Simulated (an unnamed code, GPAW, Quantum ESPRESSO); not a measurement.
# Cd6SeS5 (S on 83 % of the Se sites, one arrangement): spectral function in the small cell's zone, part 6 of 7

Aim: the bands of Cd6SeS5 (S on 83 % of the Se sites, one arrangement) unfolded onto the small cell's zone, to see what the second element does to them. Spin–orbit coupling is left out of the bands unless a step names it.

unnamed code, Quantum ESPRESSO 7.5 and GPAW 26.7.0; DFT, LDA, plane-wave PAW, default files, scalar-relativistic (the session's first sound run).

So far. Step 2 (Effective bands): The largest force component on a free atom is 0.029 eV/Å, so the atoms are at rest for these settings too. At the Fermi level the DOS is 0.57 states/eV a cell, a small value. Step 3 (Quantum ESPRESSO: self-consistent run): The run ends at a pressure of -6.28 GPa, with forces up to 0.034 eV/Å.

The structure was built from a prototype and need not be the compound's stable phase.

### Step 7. GPAW with atomic orbitals

This step: DFT, LDA, PAW datasets of GPAW, numerical atomic orbitals (LCAO), scalar-relativistic (GPAW 26.7.0).

An atomic-orbital basis pays off in large cells; this run shows what it costs in accuracy.

run.py reads:

```python
import json
import numpy as np
from ase import Atoms
from ase.parallel import paropen
from gpaw import GPAW, PW, FermiDirac, Mixer, MixerDif, setup_paths

atoms = Atoms(['Cd', 'Cd', 'Cd', 'Cd', 'Cd', 'Cd', 'S', 'S', 'Se', 'S', 'S', 'S'],
              cell=[[2.768333, -2.768333, -5.536666], [2.768333, 5.536666, 2.768333], [2.768333, -2.768333, 5.536666]],
              scaled_positions=[[0.658376, 0.333333, 0.002178], [0.490018, -0.008947, 0.497359], [0.832298, 0.675613, 0.497359], [0.001035, -0.008947, 0.002641], [0.343315, 0.675613, 0.002641], [0.174957, 0.333333, 0.497822], [0.749763, -0.000474, 0.25], [0.583019, 0.666038, 0.75], [0.916667, 0.333333, 0.75], [0.08357, 0.667141, 0.25], [0.416667, 0.333333, 0.25], [0.250314, 0.000629, 0.75]],
              pbc=(True, True, True))
params = dict(mode='lcao',
              xc='LDA',
              kpts={'size': (6, 6, 6), 'gamma': True},
              occupations=FermiDirac(0.05),
              nbands=-14,
              maxiter=200,
              txt='gs.txt',
              basis='dzp',
              h=0.2)
atoms.calc = calc = GPAW(**params)
atoms.get_potential_energy()
ef = calc.get_fermi_level()
nk, ns = len(calc.get_ibz_k_points()), calc.get_number_of_spins()
out = dict(free=atoms.get_potential_energy(force_consistent=True), ef=ef, nel=calc.get_number_of_electrons(), cell=atoms.cell[:], frac=atoms.get_scaled_positions(wrap=False),
           eig=[[calc.get_eigenvalues(k, s) for k in range(nk)] for s in range(ns)], forces=atoms.get_forces(apply_constraint=False))
out['site_potential'] = calc.get_atomic_electrostatic_potentials()
dos = calc.dos(shift_fermi_level=False)
e = ef + np.arange(-30, 12, 0.05)
out['e'], out['dos'] = e - ef, dos.raw_dos(e, width=0.1)
kpts = [[0.0, 0.0, 0.0], [-0.05, 0.1, -0.05], [-0.1, 0.2, -0.1], [-0.15, 0.3, -0.15], ..., [-0.4375, 0.0625, -0.4375]]  # list cut here
bands = calc.fixed_density(kpts=kpts, symmetry='off', txt='bands.txt')
out['band_e'] = [[bands.get_eigenvalues(k, s) for k in range(len(kpts))] for s in range(ns)]
bands.write('bands.gpw', mode='all')
with paropen('out.json', 'w') as f:
    json.dump(out, f, default=lambda a: a.tolist())
```

Command:

```bash
OMP_NUM_THREADS=1 mpirun -n 8 gpaw python run.py > run.log
```

Numbers of over 12 decimals in the logs are rounded to 6 here.

The log of the run:

```text
__  _  _
 | _ |_)|_||  |
 |__||  | ||/\| - 26.7.0

units:  Angstrom and eV
cores:  8
OpenMP: True

Versions:

Paths:

Git-hashes:

OMP_NUM_THREADS: 1

Environment variables:
  GPAW_CPUPY:          False
  GPAW_DEBUG:          False
  GPAW_MPI_BACKEND:    cgpaw
  GPAW_MPI_OPTIONS:    None
  GPAW_NO_C_EXTENSION: False
  GPAW_NO_GPU_MPI:     False
  GPAW_TRACE:          False
  GPAW_USE_GPUS:       False

Input parameters:
  mode=LCAO(),
  basis={'default': 'dzp'},
  h=0.2,
  kpts=MonkhorstPack(size=(6, 6, 6), gamma=True),
  maxiter=200,
  nbands=-14,
  occupations=Occupations(name='fermi-dirac', width=0.05, fixmagmom=False),
  xc=XC(name='LDA')

                 S

                Cd    S
              S  Cd

         Cd     S     Cd

              Cd    Se
               Cd

              S

Atoms  # Å, Bohr magnetons
|    | symbol |         x |         y |         z |    initial magnetic moments |
|----|--------|-----------|-----------|-----------|-----------------------------|
|  0 |     Cd |  2.751410 |  0.016920 | -2.710372 | ( 0.0000,  0.0000,  0.0000) |
|  1 |     Cd |  2.708620 | -2.782925 |  0.015876 | ( 0.0000,  0.0000,  0.0000) |
|  2 |     Cd |  5.551255 |  0.059710 |  0.015876 | ( 0.0000,  0.0000,  0.0000) |
|  3 |     Cd | -0.014592 | -0.059713 | -0.015876 | ( 0.0000,  0.0000,  0.0000) |
|  4 |     Cd |  2.828043 |  2.782922 | -0.015876 | ( 0.0000,  0.0000,  0.0000) |
|  5 |     Cd |  2.785253 | -0.016923 |  2.710372 | ( 0.0000,  0.0000,  0.0000) |
|  6 |      S |  2.766365 | -2.770301 | -2.768333 | ( 0.0000,  0.0000,  0.0000) |
|  7 |      S |  5.534055 | -0.002611 |  2.768333 | ( 0.0000,  0.0000,  0.0000) |
|  8 |     Se |  5.536666 | -2.768336 | -0.000003 | ( 0.0000,  0.0000,  0.0000) |
|  9 |      S |  2.770301 |  2.770304 |  2.768336 | ( 0.0000,  0.0000,  0.0000) |
| 10 |      S |  2.768333 | -0.000003 | -0.000003 | ( 0.0000,  0.0000,  0.0000) |
| 11 |      S |  2.770944 | -2.765720 |  2.768336 | ( 0.0000,  0.0000,  0.0000) |

Unit cell  # Å
| periodic |        x |         y |         z |  lengths |     angles |
|----------|----------|-----------|-----------|----------|------------|
|      yes | 2.768333 | -2.768333 | -5.536666 | 6.781003 |  80.405932 |
|      yes | 2.768333 |  5.536666 |  2.768333 | 6.781003 | 109.471221 |
|      yes | 2.768333 | -2.768333 |  5.536666 | 6.781003 | 120.000000 |

Number of symmetries: 1
Symmetry operations  # r_c * U_cc + t_c -> r_c
|   | kind |            matrix            |
|---|------|------------------------------|
| 0 |  E   |  1, 0, 0,  0, 1, 0,  0, 0, 1 |

BZ-sampling:
  Number of BZ points: 216
  Number of IBZ points: 112

  Monkhorst-Pack size: [6, 6, 6]
  Monkhorst-Pack shift: [0.083333, 0.083333, 0.083333]

K-points  # in reciprocal-cell coordinates
|     |                                coordinates |     weight |
|-----|--------------------------------------------|------------|
|   0 | (  0.00000000,   0.00000000,   0.00000000) | 0.00462963 |
|   1 | (  0.00000000,   0.00000000,   0.16666667) | 0.00925926 |
|   2 | (  0.00000000,   0.00000000,   0.33333333) | 0.00925926 |
|   3 | (  0.00000000,   0.00000000,   0.50000000) | 0.00462963 |
|   4 | (  0.00000000,   0.16666667,  -0.33333333) | 0.00925926 |
|   5 | (  0.00000000,   0.16666667,  -0.16666667) | 0.00925926 |
|   6 | (  0.00000000,   0.16666667,   0.00000000) | 0.00925926 |
|   7 | (  0.00000000,   0.16666667,   0.16666667) | 0.00925926 |
|   8 | (  0.00000000,   0.16666667,   0.33333333) | 0.00925926 |
|   9 | (  0.00000000,   0.16666667,   0.50000000) | 0.00925926 |
| ... |                                            |            |
[...]
basis functions: 204
Spin-components: 1 (collinear spins)
Bands:           68
Projectors:      66
Spin-degeneracy: 2
Datatype:        <class 'complex'>

  Storage: CPU
  Wave functions: 24_858_624 bytes (3_107_328 per core)

Parallelization:
  kpt:    8
  domain: 1
  band:   1

Density:
  Valence electrons: 108.0
  Components: 1
  Grid points: [28 28 32]
  Charge: 0.0  # |e|

Potential:
  Grid points: [28 28 32]

species:
  Cd:
    name:    Cadmium
    Z:       48.0
    valence: 12
    core:    36
    charge:  0.0  # [|e|]
    file:    Cd.LDA.gz
    compensation charges:
      type: gauss
      rc: 0.38  # [Å]
      lmax: 2
    cutoffs:
      filter: 2.12  # [Å]
      core: 2.62  # [Å]
    projectors
    | kind |    occ | energy [eV] | rcut [Å] |
    |------|--------|-------------|----------|
    |   5s |  2.000 |      -5.950 |    1.191 |
    |   5p |  0.000 |      -1.328 |    1.228 |
    |   4d | 10.000 |     -11.904 |    1.164 |
    |    s |        |      21.261 |    1.191 |
    |    p |        |      25.883 |    1.228 |
    |    d |        |      15.307 |    1.164 |

    LCAO basis set for Cd:
      Name: dzp
      File: Cd.dzp.basis.gz
      Number of radial functions: 7
      Number of spherical harmonics: 21
        l=0, rc=8.5781 Bohr: 5s-sz confined orbital
        l=1, rc=12.6406 Bohr: 5p-sz confined orbital
        l=2, rc=4.9062 Bohr: 4d-sz confined orbital
        l=0, rc=5.0625 Bohr: 5s-dz split-valence wave
        l=1, rc=7.7188 Bohr: 5p-dz split-valence wave
        l=2, rc=2.9844 Bohr: 4d-dz split-valence wave
[...]
Number of radial functions: 7
      Number of spherical harmonics: 21
        l=0, rc=8.5781 Bohr: 5s-sz confined orbital
        l=1, rc=12.6406 Bohr: 5p-sz confined orbital
        l=2, rc=4.9062 Bohr: 4d-sz confined orbital
        l=0, rc=5.0625 Bohr: 5s-dz split-valence wave
        l=1, rc=7.7188 Bohr: 5p-dz split-valence wave
        l=2, rc=2.9844 Bohr: 4d-dz split-valence wave
        l=1, rc=8.5781 Bohr: p-type Gaussian polarization
      Number of RI-basis functions 0

  S:
    name:    Sulfur
    Z:       16.0
    valence: 6
    core:    10
    charge:  0.0  # [|e|]
    file:    S.LDA.gz
    compensation charges:
      type: gauss
      rc: 0.24  # [Å]
      lmax: 2
    cutoffs:
      filter: 1.77  # [Å]
      core: 1.66  # [Å]
    projectors
    | kind |    occ | energy [eV] | rcut [Å] |
    |------|--------|-------------|----------|
    |   3s |  2.000 |     -17.278 |    0.974 |
    |   3p |  4.000 |      -7.106 |    0.979 |
    |    s |        |       9.933 |    0.974 |
    |    p |        |      20.105 |    0.979 |
    |    d |        |       0.000 |    0.900 |

    LCAO basis set for S:
      Name: dzp
      File: S.dzp.basis.gz
      Number of radial functions: 5
      Number of spherical harmonics: 13
        l=0, rc=5.5156 Bohr: 3s-sz confined orbital
        l=1, rc=6.9375 Bohr: 3p-sz confined orbital
        l=0, rc=3.0469 Bohr: 3s-dz split-valence wave
        l=1, rc=3.9375 Bohr: 3p-dz split-valence wave
        l=2, rc=6.9375 Bohr: d-type Gaussian polarization
      Number of RI-basis functions 0

  Se:
    name:    Selenium
    Z:       34.0
    valence: 6
    core:    28
    charge:  0.0  # [|e|]
    file:    Se.LDA.gz
    compensation charges:
      type: gauss
      rc: 0.27  # [Å]
      lmax: 2
    cutoffs:
      filter: 1.77  # [Å]
      core: 2.67  # [Å]
    projectors
    | kind |    occ | energy [eV] | rcut [Å] |
    |------|--------|-------------|----------|
    |   4s |  2.000 |     -17.472 |    0.847 |
    |   4p |  4.000 |      -6.656 |    1.005 |
    |    s |        |       9.739 |    0.847 |
    |    p |        |      20.555 |    1.005 |
    |    d |        |       0.000 |    0.847 |

    LCAO basis set for Se:
      Name: dzp
      File: Se.dzp.basis.gz
      Number of radial functions: 5
      Number of spherical harmonics: 13
        l=0, rc=5.7344 Bohr: 4s-sz confined orbital
        l=1, rc=7.2656 Bohr: 4p-sz confined orbital
        l=0, rc=3.1875 Bohr: 4s-dz split-valence wave
        l=1, rc=4.2188 Bohr: 4p-dz split-valence wave
        l=2, rc=7.2656 Bohr: d-type Gaussian polarization
      Number of RI-basis functions 0

Reference energy: -1032355.893269  # eV

eigensolver:
  <gpaw.new.lcao.eigensolver.LCAOEigensolver object at 0x4332b2426f90>
density mixing:
  MSR1-Mixer
  Pratt-step length: 0.05
  Maximum mixing coefficient: 0.75
  Old densities: 10
  SVD Regularization: 0.005
  Good broyden scale: 1.0
  Trust region scale: 1.0
  Backstep threshold: 4.0
  History deletion threshold: 6.0
  Fourier metric: weight=20.0, sigma=0.015

occupation numbers:
  Fermi-Dirac:
    width: 0.0500  # eV

FastPoissonSolver using
    Stencil: 10*3+1=31 point O(h^6) finite-difference Laplacian
    FFT axes: [np.int64(0), np.int64(1), np.int64(2)]
    FST axes: []

xc functional:
  name: None
interpolation: tri-quintic # 5. degree polynomial

convergence criteria:
- Maximum [total energy] change in last 3 cyles: 0.0005 eV / valence electron
- Maximum integral of absolute [dens]ity change: 0.0001 electrons / valence electron
- Maximum integral of absolute [eigenst]ate change: 4e-08 eV^2 / valence electron
maximum number of iterations: 200

SCF iterations
|iter     |      energy | eigst |  dens |
|---------|-------------|-------|-------|
|iter:   1|  -40.339960 |      c|       |
|iter:   2|  -40.136371 |      c| -1.32 |
|iter:   3|  -39.314646 |      c| -1.35 |
|iter:   4|  -39.297324 |      c| -1.93 |
|iter:   5|  -39.295081c|      c| -2.64 |
|iter:   6|  -39.295045c|      c| -3.59 |
|iter:   7|  -39.295042c|      c| -3.85 |
|iter:   8|  -39.295043c|      c| -4.15c|

Converged in 8 steps
Energy contributions relative to reference atoms: (reference = -1032355.893269)

Energy contributions:
  Kinetic:          47.893409
  Coulomb:         -36.205369
  Zero:              1.029575
  External:          0.000000
  Xc:              -52.009226
  Entropy:          -0.006862
  Spinorbit:         0.000000
  ----------------------------
  Free energy:     -39.298474
  Extrapolated:    -39.295043

dipole moment: (-17.825504, 69.496352, -20.096286)  # |e|*Ang

Fermi level: 5.416
Eigenvalues  # (at kpt = [0.000, 0.000, 0.000])
| band index |      eig [eV] | occ [0-2] |
|------------|---------------|-----------|
|          0 |        -7.540 |     2.000 |
|        ... |               |           |
|         46 |         3.628 |     2.000 |
|         47 |         4.223 |     2.000 |
|         48 |         4.347 |     2.000 |
|         49 |         4.527 |     2.000 |
|         50 |         4.535 |     2.000 |
|         51 |         4.594 |     2.000 |
|         52 |         5.258 |     1.919 |
|         53 |         5.263 |     1.911 |
|         54 |         5.729 |     0.004 |
[...]
|         58 |         8.642 |     0.000 |
|         59 |         8.701 |     0.000 |
|         60 |        10.774 |     0.000 |
|         61 |        10.882 |     0.000 |
|        ... |               |           |
|         67 |        12.865 |     0.000 |

No gap
No difference between direct/indirect transitions

Forces  # eV/Ang
|        x |        y |        z |
|----------|----------|----------|
|  0.00116 |  0.00140 |  0.04816 |  # Cd   0
| -0.05771 |  0.01718 | -0.00807 |  # Cd   1
| -0.01336 |  0.04517 | -0.01910 |  # Cd   2
|  0.01715 | -0.05768 |  0.00814 |  # Cd   3
|  0.04520 | -0.01342 |  0.01899 |  # Cd   4
|  0.00142 |  0.00123 | -0.04816 |  # Cd   5
| -0.01805 | -0.01792 | -0.00007 |  # S    6
| -0.00538 | -0.00548 | -0.00013 |  # S    7
|  0.00641 |  0.00627 | -0.00005 |  # Se   8
|  0.02507 |  0.02496 |  0.00006 |  # S    9
| -0.01524 | -0.01525 |  0.00002 |  # S   10
|  0.02682 |  0.02700 |  0.00015 |  # S   11

```

This step gave:

| Item | Value |
| --- | --- |
| free energy | -39.30 eV |
| Fermi energy | 5.416 eV |
| DOS at the Fermi level | 0.338 states/eV/cell |

A(k,E), total over k along the path and E. Zero: Fermi level.

Values in eV⁻¹, 12 rows by 16 columns, each cell a mean:
```
0.0 0.4 0.0 0.0 0.0 0.0 0.4 0.4 0.0 0.0 0.4 0.9 0.7 0.8 0.5 0.0
0.0 0.5 0.5 0.0 0.0 0.5 0.2 0.0 0.4 0.0 0.3 0.0 0.0 0.0 0.4 0.0
0.6 0.1 0.4 0.0 0.3 0.4 0.0 0.0 0.5 0.5 0.2 0.0 0.0 0.0 0.1 0.3
0.5 0.0 0.1 0.9 0.6 0.0 0.3 0.8 0.2 0.5 0.3 1.4 1.1 0.0 0.0 0.7
2.4 1.5 0.1 0.1 0.0 0.3 0.6 0.3 2.0 2.4 1.5 0.4 0.8 0.5 0.0 0.1
0.3 0.9 1.9 1.7 1.2 0.7 0.2 0.7 0.4 0.3 0.2 0.0 0.0 0.8 0.1 1.0
0.0 0.5 0.6 0.1 0.8 0.4 0.8 0.4 0.4 0.0 0.5 0.0 0.0 0.6 2.1 0.6
0.0 0.0 0.4 1.0 1.0 1.6 0.9 0.6 0.0 0.0 0.3 0.3 0.0 0.5 0.6 0.8
0.0 0.0 0.0 0.1 0.1 0.0 0.0 0.0 0.0 0.0 0.0 0.6 0.9 0.3 0.0 0.1
0.0 0.0 0.0 0.1 0.1 0.1 0.0 0.0 0.0 0.0 0.0 0.0 0.1 0.1 0.1 0.1
3.1 3.0 3.5 3.9 3.5 3.1 2.5 2.3 2.5 3.0 2.1 1.8 1.7 2.5 3.1 3.6
1.6 1.9 1.2 0.7 1.3 1.9 2.1 2.3 2.0 1.6 2.4 2.8 2.8 2.1 1.7 1.1
```
Columns: k along the path (Å⁻¹) from 0 to 5.09 (not evenly spaced); rows upwards: E (eV) from -8.7 to 3.7.

[end of part 6 of 7]

[Logs are printed without paths, hosts, clocks, repeated set-up lines and the standing remarks that a program may print on its own settings, such as how far it seeks lower states.]

[Hosts, paths, dates, database ids (printed as entryN), source tags and the programs' standing remarks are cut or masked in the printed files.]

[Maps of the electrostatic potential energy from the unnamed code leave out the sawtooth potential of an applied field or a dipole correction, so their vacuum need not be flat; work functions include it.]
